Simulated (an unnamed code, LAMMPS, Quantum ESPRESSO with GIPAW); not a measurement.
# What 137Ba NMR sees in a model aluminosilicate glass

The model is an aluminosilicate glass of 30 atoms, Si6Al4BaO19, relaxed by DFT.

```
Si Al Ba O
1.0
     7.33455   -0.11463    0.26940
    -0.11463    7.71798   -0.06401
     0.26940   -0.06401    7.40824
Si Al Ba O
6 4 1 19
Direct
  0.00591 0.31248 0.32857
  0.90075 0.53495 0.79280
  0.63471 0.44662 0.53121
  0.90019 0.84932 0.06823
  0.01018 0.19160 0.91029
  0.42993 0.22976 0.85257
  0.38392 0.51592 0.17026
  0.18464 0.97918 0.36057
  0.23875 0.61643 0.50547
  0.48407 0.92289 0.08339
  0.62109 0.95515 0.51346
  0.04767 0.15282 0.45446
  0.53202 0.29068 0.65008
  0.47696 0.53956 0.41845
  0.86789 0.32515 0.82834
  0.21362 0.21845 0.81352
  0.03950 0.85726 0.22482
  0.16366 0.47715 0.31832
  0.88581 0.65382 0.97482
  0.09689 0.55413 0.68580
  0.38771 0.06038 0.25352
  0.79609 0.37597 0.38855
  0.50479 0.03541 0.87297
  0.38784 0.71573 0.08220
  0.94576 0.98739 0.89768
  0.27252 0.83623 0.51368
  0.01090 0.24742 0.12147
  0.46563 0.36329 0.01560
  0.70294 0.89709 0.16471
  0.73042 0.59039 0.66501
```

Atoms are numbered through the whole cell, in this order.

| atom | surroundings | mean bond (Å) |
| --- | --- | --- |
| Ba11 | Ba[6] | 2.832 |

Estimate the calculated NMR parameters of the sites listed (PBE; shieldings by GIPAW, field gradients by a separate PAW run).

σ_iso holds no macroscopic shape term. C_Q is for 137Ba.

```csv
atom,σ_iso (ppm),span (ppm),C_Q (MHz),η_Q
Ba11,5332,271,-75.1,0.63
```

The shares of structural units belong to this one small cell, cooled at 100 K/ps, and are not those of a real glass; strain and the lack of motion tend to raise C_Q of tetrahedral and modifier sites. Spin-orbit coupling is missing, which matters for the heavy atoms and their light neighbours. The k mesh (2×2×2, shifted) is coarse and was not converged for this cell.

Measured cost of this study's runs, whether or not they are used above (PBE, BaAl4Si6O19, 30 atoms, k-mesh 2×2×2), on shared hosts:

| program | run | cutoff | hardware | wall time |
| --- | --- | --- | --- | --- |
| unnamed code | SCF and fields at the nuclei | 420 eV | 4 threads of Arm Neoverse V2 | 11 s |

Each time is that of one step. Some steps read the files of earlier runs, which need not all be listed here.

[Logs are printed without paths, hosts, clocks, repeated set-up lines and the standing remarks that a program may print on its own settings, such as how far it seeks lower states.]

[Hosts, paths, dates, database ids (printed as entryN), source tags and the programs' standing remarks are cut or masked in the printed files.]

[Where a shifted k mesh is named, it is that of the shielding runs; field gradients and relaxations by the unnamed code can have run on the unshifted mesh.]

[This study's Quantum ESPRESSO runs used a patched development version (8.0dev).]
